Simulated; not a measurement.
**Simulated STM of 2H-VSeTe, 2 layers, 2H stacking**

What would an STM show on 2H-VSeTe, 2 layers, 2H stacking at several biases?

Method: plane-wave DFT, PBE-D3(BJ), built-in PAW, in the first sound run; inputs show where later runs differ.

This is a report of a sequence of runs, with most program output left out.

**1. Starting point**

The cell holds 6 atoms: 2 Te, 2 V and 2 Se. Cell: a = 3.465 Å, b = 3.465 Å, c = 51.764 Å, α = 90.0°, β = 90.0°, γ = 120.0°. Vacuum lies along c.

**2. Relaxation**

The starting cell is a guess, so the in-plane lattice and the atoms are relaxed first, with the slab cut off from its images along the normal.

input.yaml

```yaml
crystal:
  lattice:
    - [3.465, 0.0, 0.0]
    - [-1.7325, 3.0007780241, 0.0]
    - [0.0, 0.0, 51.7640912082]
  atoms:
    - { symbol: Te, position: [0.3333333333, 0.6666666667, 0.3998911121] }
    - { symbol: V, position: [0.0, 0.0, 0.4370992647], spin: 1.0 }
    - { symbol: Se, position: [0.3333333333, 0.6666666667, 0.4690905421] }
    - { symbol: Te, position: [0.0, 0.0, 0.5309094579] }
    - { symbol: V, position: [0.3333333333, 0.6666666667, 0.5681176106], spin: 1.0 }
    - { symbol: Se, position: [0.0, 0.0, 0.6001088879] }
  periodic: [true, true, false]
magnetization:
  spin_polarized: true
kpoints:
  mp_grid: { grid: [9, 9, 1] }
hamiltonian:
  xc: pbe
  dispersion: d3bj
scf:
  occupations: { method: fermi_dirac, width: 0.05 }
  convergence: { dr2_threshold: 1.0e-09 }
relax:
  f_tol: 0.015
  max_steps: 90
  cell: {}
output:
  write_potential: true
  write_density: true
  volumetric_format: npy
```

Started as:

```bash
dft run input.yaml --threads 4 --pin off --max-ram 6144MiB --backend cpu --events-out ev --progress --plain --runs-dir out
```

Elapsed: 3 min, on 4 threads of Arm Neoverse V2, shared host; peak memory 1.6 GiB.

The steps of the relaxation:

```tsv
step	energy less that of the first step (eV)	largest force component (eV/Å)	volume (Å³)
1	0.0000	1.5868	538.23
2	-0.3061	0.9359	532.95
3	-0.4283	0.1438	524.00
4	-0.4190	0.1372	523.51
5	-0.4324	0.0182	523.99
6	-0.4326	0.0044	523.95
7*	-0.4319	0.0044	523.95
```

Relaxation steps marked * repeat the geometry before them on a plane-wave basis chosen anew for their cell, so energy and pressure can jump there. Relaxation step 4 was tried and not accepted.

Forces are held to the 6 operations that the run works with; a distortion that breaks them can't arise in this run.

```tsv
cell as run	before	after	change
a (Å)	3.465	3.419	-1.3 %
b (Å)	3.465	3.419	-1.3 %
```

The atoms that moved most (Å, along periodic axes as changes of fractional coordinates times the final cell, across vacuum about the mean position):

```tsv
atom	dx	dy	dz	length
Se6	0.000	0.000	-0.306	0.306
Te1	0.000	0.000	0.287	0.287
V2	0.000	0.000	0.202	0.202
V5	0.000	0.000	-0.150	0.150
Te4	0.000	0.000	-0.067	0.067
Se3	0.000	0.000	0.034	0.034
```

The relaxed structure:

```cif
data_structure
_symmetry_space_group_name_H-M 'P 1'
_symmetry_Int_Tables_number 1
_cell_length_a 3.4187
_cell_length_b 3.4187
_cell_length_c 51.7641
_cell_angle_alpha 90.000
_cell_angle_beta 90.000
_cell_angle_gamma 120.000
_cell_volume 523.95
loop_
_atom_site_label
_atom_site_type_symbol
_atom_site_fract_x
_atom_site_fract_y
_atom_site_fract_z
_atom_site_occupancy
Te1 Te 0.33333 0.66667 0.40543 1
V2 V 0.00000 0.00000 0.44101 1
Se3 Se 0.33333 0.66667 0.46974 1
Te4 Te 0.00000 0.00000 0.52962 1
V5 V 0.33333 0.66667 0.56521 1
Se6 Se 0.00000 0.00000 0.59420 1
```

This step gave:

```
energy at zero smearing : -30728.3246 eV
total moment            : -0.1628 μB
site moments            : -0.04255, 0.7223, -0.02176, 0.05172, -0.8481, 0.01783 μB
```

Site moment by atom:

```tsv
atom	site moment (μB)
Te1	-0.043
V2	0.722
Se3	-0.022
Te4	0.052
V5	-0.848
Se6	0.018
```

The lattice constant a goes from 3.465 to 3.419 Å.

**3. Images and spectra**

This step: plane-wave DFT, PBE-D3(BJ), built-in PAW; Tersoff-Hamann images.

In the Tersoff-Hamann model the current follows the density of the states between the Fermi level and the bias, at the tip's place. That density is a faint tail, so the mesh is dense, empty bands are added and converged tightly, and narrow windows give the spectrum.

The cell differs from the one that the last finished run ended in (c 51.764 → 26.772 Å).

input.yaml

```yaml
crystal:
  lattice:
    - [3.4187280528, 0.0, 0.0]
    - [-1.7093640264, 2.9607053423, 0.0]
    - [0.0, 0.0, 26.7715624632]
  atoms:
    - { symbol: Te, position: [0.3333333333, 0.6666666667, 0.3175010802], spin: -0.04 }
    - { symbol: V, position: [0.0, 0.0, 0.3862942269], spin: 0.72 }
    - { symbol: Se, position: [0.3333333333, 0.6666666667, 0.4418520701], spin: -0.02 }
    - { symbol: Te, position: [0.0, 0.0, 0.5576188412], spin: 0.05 }
    - { symbol: V, position: [0.3333333333, 0.6666666667, 0.6264475786], spin: -0.85 }
    - { symbol: Se, position: [0.0, 0.0, 0.6824989198], spin: 0.02 }
magnetization:
  spin_polarized: true
kpoints:
  mp_grid: { grid: [24, 24, 1] }
hamiltonian:
  xc: pbe
  dispersion: d3bj
scf:
  occupations: { method: fermi_dirac, width: 0.05 }
  convergence: { dr2_threshold: 1.0e-09 }
  n_extra_bands: 13
efield:
  axis: 3
  dipole_correction: true
  ramp_position: 0.97
  ramp_width: 0.06
output:
  band_densities:
    - { e_range: [-1.2, 0] }
    - { e_range: [-2.0, 0] }
    - { e_range: [-2.8, 0] }
    - { e_range: [0, 1.2] }
    - { e_range: [0, 2.0] }
    - { e_range: [0, 2.8] }
    - { e_range: [-3.0, -2.8] }
    - { e_range: [-2.8, -2.6] }
    - { e_range: [-2.6, -2.4] }
    - { e_range: [-2.4, -2.2] }
    - { e_range: [-2.2, -2.0] }
    - { e_range: [-2.0, -1.8] }
    - { e_range: [-1.8, -1.6] }
    - { e_range: [-1.6, -1.4] }
    - { e_range: [-1.4, -1.2] }
    - { e_range: [-1.2, -1.0] }
    - { e_range: [-1.0, -0.8] }
    - { e_range: [-0.8, -0.6] }
    - { e_range: [-0.6, -0.4] }
    - { e_range: [-0.4, -0.2] }
    - { e_range: [-0.2, 0.0] }
    - { e_range: [0.0, 0.2] }
    - { e_range: [0.2, 0.4] }
    - { e_range: [0.4, 0.6] }
    - { e_range: [0.6, 0.8] }
    - { e_range: [0.8, 1.0] }
    - { e_range: [1.0, 1.2] }
    - { e_range: [1.2, 1.4] }
    - { e_range: [1.4, 1.6] }
    - { e_range: [1.6, 1.8] }
    - { e_range: [1.8, 2.0] }
    - { e_range: [2.0, 2.2] }
    - { e_range: [2.2, 2.4] }
    - { e_range: [2.4, 2.6] }
    - { e_range: [2.6, 2.8] }
    - { e_range: [2.8, 3.0] }
  band_residual_tolerance: 0.0001
  dos: { projected: true, e_range: [-5, 4] }
  write_potential: true
  write_density: true
  volumetric_format: npy
```

The job ended after 1.9 min (4 threads; peak memory 2.1 GiB).

This step gave:

```yaml
energy_at_zero_smearing: -30728.3278 eV
total_moment: -0.1623 μB
site_moments: -0.04222, 0.7280, -0.02077, 0.04996, -0.8528, 0.01643 μB
work_function_upper_face: 5.281 eV
work_function_lower_face: 4.751 eV
dipole_along_the_normal: -0.02970 e·Å
decay_constant_at_minus_1p2_v: 1.289 Å⁻¹
decay_constant_at_minus_2_v: 1.325 Å⁻¹
decay_constant_at_minus_2p8_v: 1.347 Å⁻¹
decay_constant_at_plus_1p2_v: 1.146 Å⁻¹
decay_constant_at_plus_2_v: 1.076 Å⁻¹
decay_constant_at_plus_2p8_v: 1.019 Å⁻¹
step_between_the_vacuum_levels: 0.5309 eV
```

Tip height over the top atom over a1 and a2. Constant current at the density 9.701e-07 e/Å^3, sample bias +1.2 V.

Ten even steps from '_' (4.974 Å) to '@' (5.026 Å):
```
@@@@@@%%##**++++==----::::----==++++**##%%@@@@@@
@@@@%%##**++++==--::::::::::--==++++**##%%@@@@@@
@@%%####**++==--::........::--==++**####%%@@@@@@
%%##****++==--::..........::--==++****##%%%%%%%%
##**++++==--::..________..::--==++++**##%%%%%%%%
**++++==--::..__________..::--==++++**##########
++++==--::..____________..::--==++++****####****
++==--::..______________..::--==++++**********++
==--::....____________....::--==++++++++++++++++
----::....__________....::----====++++++++++====
--::::....________....::::----====++++++++====--
--::::..............::::----======++++++======--
----::::::::::::::::------====================--
------------------------======================--
================================================
++++++++++++++++++++==========================++
++++++****++++++++++++++++============++++++++++
******##**********++++++++==========++++++++****
##############****++++++++========++++++++****##
%%%%%%%%%%%%####**++++++==========++++++**####%%
@@@@@@@@%%%%####**++++============++++**####%%%%
@@@@@@@@%%%%##****++==============++****##%%%%@@
@@@@@@@@%%%%##**++++==--------==++++**##%%%%@@@@
@@@@@@@@%%##**++++==----------==++++**##%%@@@@@@
```
Columns: a1 from 0 to 0.958; rows upwards: a2 from 0 to 0.958.

Tip height over the top atom over a1 and a2. Constant current at the density 6.764e-04 e/Å^3, sample bias +2.8 V, tip polarisation 0.4 along the up spin.

Ten even steps from '0' (2.90 Å) to '9' (3.07 Å):
```
999887654433334456788999
998876544322234456788999
988765433222233456788999
887654322111223456788999
876543211001123456788888
765432110001123456778887
654321100001123456777777
544321000001234456677766
443210000001234456666665
432210000012234555666555
332211111122334555555554
332221112223344555555544
333322223333444555555444
444333334444444555554444
444444444455555555555555
555555555555555555555555
666666666655555555555566
777777776665555555556667
888888777665555555566777
888888877665554555667788
999998877655544555677889
999998876655444556678899
999998776554444556778999
999988765443334456788999
```
Columns: a1 from 0 to 0.958; rows upwards: a2 from 0 to 0.958.

Tip height over the top atom over a1 and a2. Constant current at the density 1.193e-05 e/Å^3, sample bias +2.8 V, tip polarisation 0.4 along the up spin.

Values in Å, 12 rows by 16 columns, each cell a mean:
```
5.009 5.008 5.006 5.003 5.000 4.998 4.996 4.995 4.995 4.996 4.999 5.001 5.005 5.006 5.008 5.010
5.007 5.005 5.002 5.000 4.996 4.994 4.993 4.992 4.993 4.996 4.999 5.001 5.004 5.007 5.008 5.008
5.004 5.002 4.998 4.996 4.993 4.991 4.990 4.991 4.993 4.995 4.999 5.001 5.004 5.005 5.006 5.005
5.000 4.998 4.995 4.992 4.990 4.989 4.989 4.991 4.993 4.995 4.999 5.001 5.003 5.004 5.003 5.002
4.997 4.995 4.993 4.991 4.990 4.989 4.991 4.992 4.994 4.996 4.999 5.001 5.002 5.002 5.001 5.000
4.996 4.994 4.993 4.992 4.991 4.992 4.993 4.994 4.996 4.998 5.000 5.001 5.001 5.001 5.000 4.998
4.997 4.996 4.995 4.995 4.995 4.995 4.996 4.997 4.999 4.999 5.000 5.001 5.000 5.000 4.999 4.998
4.999 4.999 4.999 4.999 4.999 4.999 4.999 4.999 5.000 5.000 5.001 5.001 5.000 5.000 5.000 4.999
5.003 5.003 5.003 5.003 5.003 5.002 5.001 5.001 5.001 5.001 5.001 5.001 5.001 5.001 5.001 5.002
5.006 5.006 5.006 5.006 5.004 5.003 5.002 5.001 5.000 5.000 5.000 5.001 5.002 5.002 5.004 5.005
5.009 5.009 5.008 5.007 5.005 5.003 5.001 5.000 4.999 4.999 5.000 5.001 5.002 5.004 5.007 5.008
5.010 5.010 5.008 5.006 5.003 5.001 4.999 4.998 4.998 4.998 4.999 5.001 5.003 5.006 5.008 5.010
```
Columns: a1 from 0 to 0.958; rows upwards: a2 from 0 to 0.958.

Tip height over the top atom over a1 and a2. Constant current at the density 2.110e-04 e/Å^3, sample bias -2.8 V, tip polarisation 0.4 along the up spin.

Ten even steps from '0' (2.77 Å) to '9' (3.20 Å):
```
999887654322223456788999
999876643222223466789999
988776543211234567788999
887765432111234567788999
876654321001234566788888
766543210001234566777777
654432100001234456677776
543321000001233455666665
432210000001223445555554
322110000011223344444443
222111111112222333333332
222222222222222222222222
222333333222222222222222
333444443332221111111222
444555544433221111112233
556666655443221111122344
666776665543221111223455
777777766543221112234566
888888776543221122345677
889888776543221223456778
999998776543222234567789
999998776543222345677899
999998765432222345678999
999988765432223456788999
```
Columns: a1 from 0 to 0.958; rows upwards: a2 from 0 to 0.958.

Density over a1 and a2. Constant height 5 Å over the top atom, sample bias +2 V, tip polarisation 0.4 along the up spin.

Ten even steps from '_' (2.68 × 1e-6 e/Å³) to '@' (2.89 × 1e-6 e/Å³):
```
@@@@@@%%####**++==------------==++**####%%@@@@@@
@@@@%%####**++==----::::::----==++**####%%@@@@@@
@@%%####**++==--::::....::::--==++**####%%@@@@@@
%%####**++==--::..........::--==++**####%%%%%%%%
####**++==--::....____....::--==++**####%%%%%%%%
****++==--::..__________..::--==++****####%%####
**++==--::..____________..::--==++****########**
++==--::....__________....::--==++****######****
==----::..____________..::----==++************++
==--::....__________....::--==++++**********++++
==--::......____......::--====++++********++++==
----::::..........::::----==++++**********++++==
==----::::::::::::----====++++++********++++++==
==------------------====++++++**********++++++==
====================++++++++************++++++++
++++++++++++++++++++++++******************++++++
************************************************
**##########************************************
##################************************######
%%%%%%%%%%%%######********++++++********######%%
@@@@@@@@%%%%%%####****++++++++++++****####%%%%%%
@@@@@@@@%%%%####****++++++++++++++****####%%%%@@
@@@@@@@@%%%%##****++++========++++****##%%%%@@@@
@@@@@@@@%%##****++======--======++****##%%@@@@@@
```
Columns: a1 from 0 to 0.958; rows upwards: a2 from 0 to 0.958.

Local density of states 4 A over the top atom against energy, zero at the Fermi level; values in e/(Å³ eV):

```tsv
energy (eV)	mean over the cell	over Se (atom 6)	over V (atom 5)
-2.90	1.7e-6	2.6e-6	1.5e-6
-2.70	2.4e-6	3.2e-6	2.1e-6
-2.50	4.1e-6	4.8e-6	3.9e-6
-2.30	3.0e-6	3.7e-6	2.9e-6
-2.10	1.9e-6	2.4e-6	1.8e-6
-1.90	1.3e-6	1.6e-6	1.3e-6
-1.70	1.5e-6	2.0e-6	1.3e-6
-1.50	3.0e-6	4.6e-6	2.1e-6
-1.30	9.3e-6	1.5e-5	5.8e-6
-1.10	1.2e-5	1.9e-5	7.7e-6
-0.90	5.8e-6	8.2e-6	4.3e-6
-0.70	2.3e-6	3.3e-6	1.6e-6
-0.50	3.1e-6	4.9e-6	1.8e-6
-0.30	6.9e-6	9.1e-6	5.3e-6
-0.10	2.0e-5	2.2e-5	1.8e-5
0.10	3.2e-6	4.1e-6	2.3e-6
0.30	5.1e-6	6.4e-6	3.8e-6
0.50	4.5e-6	5.9e-6	3.3e-6
0.70	1.1e-5	1.3e-5	1.0e-5
0.90	1.7e-5	1.9e-5	1.6e-5
1.10	7.3e-6	8.4e-6	6.4e-6
1.30	4.2e-6	5.0e-6	3.9e-6
1.50	6.8e-6	7.4e-6	6.5e-6
1.70	3.2e-5	3.3e-5	3.0e-5
1.90	5.9e-5	5.9e-5	5.6e-5
2.10	3.9e-5	4.1e-5	3.7e-5
2.30	1.3e-4	1.3e-4	1.3e-4
2.50	6.0e-5	6.3e-5	5.6e-5
2.70	4.2e-5	5.0e-5	4.0e-5
2.90	2.3e-5	3.0e-5	2.2e-5
```

The spin polarisation of the vacuum states at 4 A by energy, zero at the Fermi level:

```tsv
energy (eV)	mean over the cell	over Se (atom 6)	over V (atom 5)
-2.90	-0.0212	0.00186	-0.0364
-2.70	0.0393	0.0931	-0.0146
-2.30	0.0158	-0.0151	0.0364
-2.10	0.190	0.181	0.206
-1.70	0.234	0.221	0.274
-1.50	-0.00163	-0.0814	0.117
-1.30	0.115	-0.0611	0.377
-0.90	0.194	0.186	0.221
-0.70	-0.447	-0.456	-0.399
-0.50	-0.740	-0.777	-0.655
-0.10	-0.937	-0.936	-0.937
0.10	0.927	0.929	0.923
0.50	0.869	0.887	0.835
0.70	0.877	0.874	0.870
0.90	0.537	0.524	0.567
1.30	-0.960	-0.961	-0.960
1.50	-0.622	-0.573	-0.665
1.70	-0.752	-0.711	-0.778
2.10	-0.0775	-0.0864	-0.0917
2.30	0.809	0.799	0.814
2.70	0.250	0.154	0.243
2.90	-0.317	-0.387	-0.321
```

States from -1.2 to 0 eV. The planar mean of the window's density by height over the top atom:

```tsv
height over the top atom (Å)	planar mean of the window's density (e/Å³)
1.50	0.00625
1.75	0.00331
2.00	0.00174
2.25	9.1e-4
2.50	4.8e-4
2.75	2.5e-4
3.00	1.3e-4
3.25	6.9e-5
3.50	3.6e-5
3.75	1.9e-5
4.00	9.9e-6
4.25	5.2e-6
4.50	2.7e-6
4.75	1.4e-6
5.00	7.6e-7
5.25	4.0e-7
5.50	2.1e-7
5.75	1.1e-7
6.00	5.9e-8
6.25	3.2e-8
6.50	1.7e-8
6.75	8.9e-9
7.00	4.7e-9
```

Projected DOS per atom over height of the atomic layer and energy from the Fermi level. Layers: Te V Se Te V Se from below.

Ten even steps from '_' (0.00 states/eV) to '@' (3.59 states/eV), each cell a mean:
```
____________
..::__::--..
::--..::--..
..==::..==..
..==....**..
..@@....##..
__::____::__
__**____**__
__::____==__
__--____..__
..==__..++__
..--__::::__
----::==----
------::::::
..::::..--::
..::::..::::
....::....::
::..::::..--
::..--::..::
::..::....::
::..::::..--
::..--::__..
```
Columns: height of the atomic layer (Å) from 8.5 to 18.3 (not evenly spaced); rows upwards: energy from the Fermi level (eV) from -4.97 to 3.92.

Site moment by atom:

```tsv
atom	site moment (μB)
Te1	-0.042
V2	0.728
Se3	-0.021
Te4	0.050
V5	-0.853
Se6	0.016
```

Spin density in the ca plane at fractional y = 0.667, with atoms of Te and Se and V within 0.2 Å of it.

Ten even steps from '0' (-9.55 × 1e-1 e/Å³) to '9' (0.63 × 1e-1 e/Å³), each cell a mean:
```
99999999999999999999999999999999999999999999
99999999999999999999999999999999999999999999
99999999999999999999999999999999999999999999
99999999999999999999999999999999999998889999
99999999999999999999999999999999999986588999
99999999999999999999999999999999999851057899
99999999999999999999999999999999999874268899
99999999999999999999999999999999999987689999
99999999999999999999999999999999999998899999
```
Columns run along c (16.0 Å, from fractional 0.12 to 0.71 of the cell), rows up along a (3.4 Å). Atoms in or near the plane, at fractional coordinates: Te at (0.32, 0.33), Se at (0.44, 0.33), V at (0.63, 0.33).

Band density in the ca plane at fractional y = 0.667, with atoms of Te and Se and V within 0.2 Å of it.

Values in units of 1e-1 Å⁻³, 5 rows by 16 columns, each cell a mean:
```
0.0 0.0 0.0 0.0 0.1 0.2 0.3 0.6 0.2 0.1 0.1 0.5 0.6 0.4 0.3 0.3
0.0 0.0 0.0 0.0 0.1 0.4 0.5 0.5 0.2 0.1 0.1 0.4 0.6 0.6 0.4 0.2
0.0 0.0 0.0 0.0 0.3 0.4 0.4 0.2 0.3 0.5 0.1 0.1 0.5 4.0 2.5 0.2
0.0 0.0 0.0 0.0 0.3 0.3 0.2 0.1 0.1 0.5 0.1 0.1 0.5 6.6 4.1 0.2
0.0 0.0 0.0 0.0 0.2 0.5 0.5 0.3 0.3 0.3 0.1 0.3 0.6 1.2 0.8 0.2
```
Columns run along c (16.0 Å, from fractional 0.12 to 0.71 of the cell), rows up along a (3.4 Å). Atoms in or near the plane, at fractional coordinates: Te at (0.32, 0.33), Se at (0.44, 0.33), V at (0.63, 0.33).

(Part 1 of 3 ends here.)

[Logs are printed without paths, hosts, clocks, repeated set-up lines and the standing remarks that a program may print on its own settings, such as how far it seeks lower states.]

[Hosts, paths, dates, database ids (printed as entryN), source tags and the programs' standing remarks are cut or masked in the printed files.]
